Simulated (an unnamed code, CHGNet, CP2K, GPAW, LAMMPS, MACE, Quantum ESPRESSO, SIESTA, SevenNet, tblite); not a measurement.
# Liquid 54SiO2-18Na2O-14BaO-14ZnO (mol %) at 2500 K (76 atoms) in GPAW, part 2 of 2

How do the settings of GPAW change the result for liquid 54SiO2-18Na2O-14BaO-14ZnO (mol %) at 2500 K (76 atoms)? A plane-wave run serves as the yardstick.

Program: GPAW 26.7.0; the method stands at each step. Banners, paths, timers and routine set-up lines are dropped from the logs unmarked, and long logs keep their key lines alone; longer cuts are marked.

So far. Step 3 (PBE, grid h 0.18 Å): Against the first run (16 %), the force difference from the reference is 8.7 % (38 SCF steps against 17). Step 4 (revPBE, LCAO dzp, h 0.18 Å): Against the first run (16 %), the force difference from the reference is 18 %; the model has changed, so this is no error of the program alone.

### 5. PBE, LCAO dzp, h 0.18 Å, other mixer settings

Method: Kohn-Sham DFT, PBE, PAW, atomic orbitals (dzp).

Contents of run.py:

```python
import numpy as np
from ase.io import read
from gpaw import GPAW, FermiDirac, Mixer
from ase.parallel import parprint as print

atoms = read("structure.xyz")
atoms.calc = GPAW(
    mode="lcao",
    basis="dzp",
    h=0.18,
    xc="PBE",
    kpts={"size": (1, 1, 1), "gamma": True},
    occupations=FermiDirac(0.05),
    mixer=Mixer(0.1, 5, 50),
    maxiter=200,
    symmetry={"point_group": False},
    txt="gpaw.txt",
)
energy = atoms.get_potential_energy(force_consistent=True)
forces = atoms.get_forces()
print(f"energy {energy:.6f} eV")
print("forces (eV/A)")
for i, (a, f) in enumerate(zip(atoms, forces)):
    print(f"{i:4d} {a.symbol:2s} {f[0]:10.5f} {f[1]:10.5f} {f[2]:10.5f}")
print(f"Fermi level {atoms.calc.get_fermi_level():.4f} eV")
for k in range(len(atoms.calc.get_ibz_k_points())):
    for s in range(atoms.calc.get_number_of_spins()):
        e = atoms.calc.get_eigenvalues(kpt=k, spin=s)
        n = np.searchsorted(e, atoms.calc.get_fermi_level())
        print(f"k {k} spin {s} levels about the Fermi level:", np.round(e[max(n - 6, 0):n], 4).tolist(), "|", np.round(e[n:n + 6], 4).tolist())
```

Contents of structure.xyz:

```xyz
76
Lattice="10.94803 0.00000 0.00000 0.00000 10.94803 0.00000 0.00000 0.00000 10.94803" Properties=species:S:1:pos:R:3 pbc="T T T"
[... 76 atom lines left out: the same atoms as in the first run ...]
```

The run is started by

```sh
OMP_NUM_THREADS=1 mpirun -np 2 gpaw python run.py > output.txt
```

Output:

```text
energy -437.147884 eV
forces (eV/A)
   0 Si   -0.88559   -1.10762   -1.24287
   1 Si   10.02839   -2.96690    1.27350
   2 Si    2.47181   -0.20800    0.99015
   3 Si    3.45754   -6.68332    7.21847
   4 Si   -0.14326   -1.19589   -4.00807
   5 Si   13.67029   -0.99288    2.88218
   6 Si   -6.56955    9.72573  -12.75156
   7 Si   -0.12640   -5.03215    4.87104
   8 Si   -1.44347   -4.36332   -3.36785
   9 Si    1.53500    2.15026   -2.00733
  10 Si   -2.55696    3.38591    0.01585
  11 Si   -6.26140   -1.83394   -0.73978
  12 Si    2.29329   -2.40902   -2.63913
  13 Si   -4.31239    0.96658    9.42477
  14 Si    0.54123    3.96989   -4.46992
  15 Na   -0.41942    0.56822    1.19235
  16 Na   -0.13448    0.36384   -0.25013
  17 Na    1.59425   -1.22544    2.54624
  18 Na   -1.40093   -0.74294   -0.55184
  19 Na   -0.34525   -0.60335    0.38329
  20 Na    0.03888    0.48132    0.05526
  21 Na    0.91964   -0.80478    0.03297
  22 Na    0.58350   -0.79825   -1.56395
  23 Na   -0.34476   -0.56159   -1.88645
[...]
68 O    -1.06334   -0.72992    3.95207
  69 O     2.27026    3.84836    0.55081
  70 O    -1.32505    1.16145    0.97985
  71 O   -10.27836   -5.58078    2.95151
  72 O    -0.41011   -2.52669    0.78168
  73 O     0.31502    0.42380    0.11462
  74 O    -1.21241   -1.85273    0.55319
  75 O    -0.64175    6.04266   -4.66324
Fermi level 3.0903 eV
k 0 spin 0 levels about the Fermi level: [2.0605, 2.1138, 2.2291, 2.4844, 2.6187, 2.9699] | [3.2107, 3.8778, 4.2925, 4.6053, 4.7783, 4.8538]
```

gpaw.txt:

```text
Input parameters:
  mode=LCAO(),
  basis={'default': 'dzp'},
  h=0.18,
  kpts=MonkhorstPack(size=(1, 1, 1), gamma=True),
  maxiter=200,
  mixer=Pulay(name='pulay', nmaxold=5, beta=0.1, weight=50, sigma=0.015, g_ss=None),
  occupations=Occupations(name='fermi-dirac', width=0.05, fixmagmom=False),
  symmetry=Symmetry(point_group=False),
  xc=XC(name='PBE')
Unit cell  # Å
[... lines left out ...]
  Fermi-Dirac:
[... lines left out ...]
convergence criteria:
- Maximum [total energy] change in last 3 cyles: 0.0005 eV / valence electron
[... lines left out ...]
Converged in 41 steps
[... lines left out ...]
  Coulomb:        -564.087811
  Zero:              7.745531
  External:          0.000000
  Xc:             -556.327808
  Entropy:          -0.057120
  Spinorbit:         0.000000
  ----------------------------
  Free energy:    -437.147884
  Extrapolated:   -437.119324
dipole moment: (45.851318, -4.575279, 41.549591)  # |e|*Ang
Fermi level: 3.090
Eigenvalues  # (at kpt = [0.000, 0.000, 0.000])
| band index |      eig [eV] | occ [0-2] |
|------------|---------------|-----------|
|          0 |       -26.030 |     2.000 |
|        ... |               |           |
|        230 |         1.798 |     2.000 |
|        231 |         1.914 |     2.000 |
[...]
|        245 |         5.267 |     0.000 |
|        ... |               |           |
|        289 |         9.309 |     0.000 |
Gap: 0.241 eV
Transition (v -> c):
  (s=0, k=0, n=237, [0.00, 0.00, 0.00]) -> (s=0, k=0, n=238, [0.00, 0.00, 0.00])
No difference between direct/indirect transitions
```

Compared with the plane-wave run:

```
r.m.s. force component                           : 3.573 eV/Å
r.m.s. difference of force components            : 496.4 meV/Å
longest difference of force vectors              : 2095 meV/Å
force difference over r.m.s. force               : 15.57 %
slope of forces against the reference's          : 1.116
correlation of force components                  : 0.9957
gap (highest filled to lowest empty level) : 0.2408 eV
gap difference                                   : -0.0105 eV
energy less the same-level run's                 : 0.0002 meV/atom
r.m.s. force difference from the same-level run  : 0.964 meV/Å
```

Against the first run (16 %), the force difference from the reference is 16 % (41 SCF steps against 17): another solver or mixer reaches the same state.

### 6. Side by side

Differences are against the plane-wave reference, forces as r.m.s. over components; share is that over the reference's r.m.s. force, slope the least-squares factor from reference forces to these. Total energies of different programs have different zeros and aren't compared.

```csv
run,"Δ force, r.m.s. (meV/Å)",share (%),slope,Δ gap (eV)
reference,-,-,-,-
"GPAW PBE, LCAO dzp, h 0.18 Å",496,15.6,1.116,-0.01
"GPAW PBE, grid h 0.18 Å",276,8.65,1.075,-0.0025
"GPAW revPBE, LCAO dzp, h 0.18 Å",563,17.7,1.132,4.0e-4
"GPAW PBE, LCAO dzp, h 0.18 Å, other mixer settings",496,15.6,1.116,-0.0105
```

Within one program, basis, potentials and functional, energies share a zero. Each run against its twin at the usual cutoff or grid and solver:

```csv
run,twin,Δ energy (meV/atom),"Δ force, r.m.s. (meV/Å)"
"GPAW PBE, LCAO dzp, h 0.18 Å, other mixer settings","LCAO dzp, h 0.18 Å",2.0e-4,0.964
```

### 7. What came out

```json
{"nearest in forces": "GPAW PBE, grid h 0.18 Å, 8.7 %"}
```

PBE on plane waves or a grid with other potentials, cutoffs or grids differs from the reference by 8.7 % (GPAW PBE, grid h 0.18 Å) of the r.m.s. force; potentials, valence shells or grid differ, and the table alone doesn't part them. The PBE runs in local orbitals differ by 16 % in each run; basis, grid and potentials can all enter. Rows with another functional or a dispersion term differ by 18 % (GPAW revPBE, LCAO dzp, h 0.18 Å), which mixes the change of model with differences of basis and potentials. GPAW PBE, LCAO dzp, h 0.18 Å, other mixer settings stiffens the forces by a factor of 1.12 while following their directions (correlation 0.996); the slopes of the 4 GPAW runs lie between 1.07 and 1.13. PBE gaps agree with the reference's 0.251 eV within 0.011 eV. The potentials hold different valence shells: 496 electrons in the reference, 476 in GPAW; this bears on differences. The frame stands for 2500 K, but pressures are static and levels are smeared at 580 K, under the temperature of the frame, which matters where levels are partly filled. The network of bonds at the start is that of the classical potential that made the cell, and needn't be the one that DFT or experiment would give. The reference's stress is far from hydrostatic: its diagonal is 7.4, 4.4, 4.5 GPa, compression counted positive. The electronic-structure runs sample only Γ, in a cell whose shortest periodic width is 11 Å. Spin–orbit coupling is left out, which matters for the levels of the heavy elements.

[Also dropped from logs without a mark: logging warnings of Python, and SIESTA's first energy breakdown and zero terms.]

[Logs are printed without paths, hosts, clocks, repeated set-up lines and the standing remarks that a program may print on its own settings, such as how far it seeks lower states.]

[Hosts, paths, dates, database ids (printed as entryN), source tags and the programs' standing remarks are cut or masked in the printed files.]

[This study's Quantum ESPRESSO runs used version 7.5.]
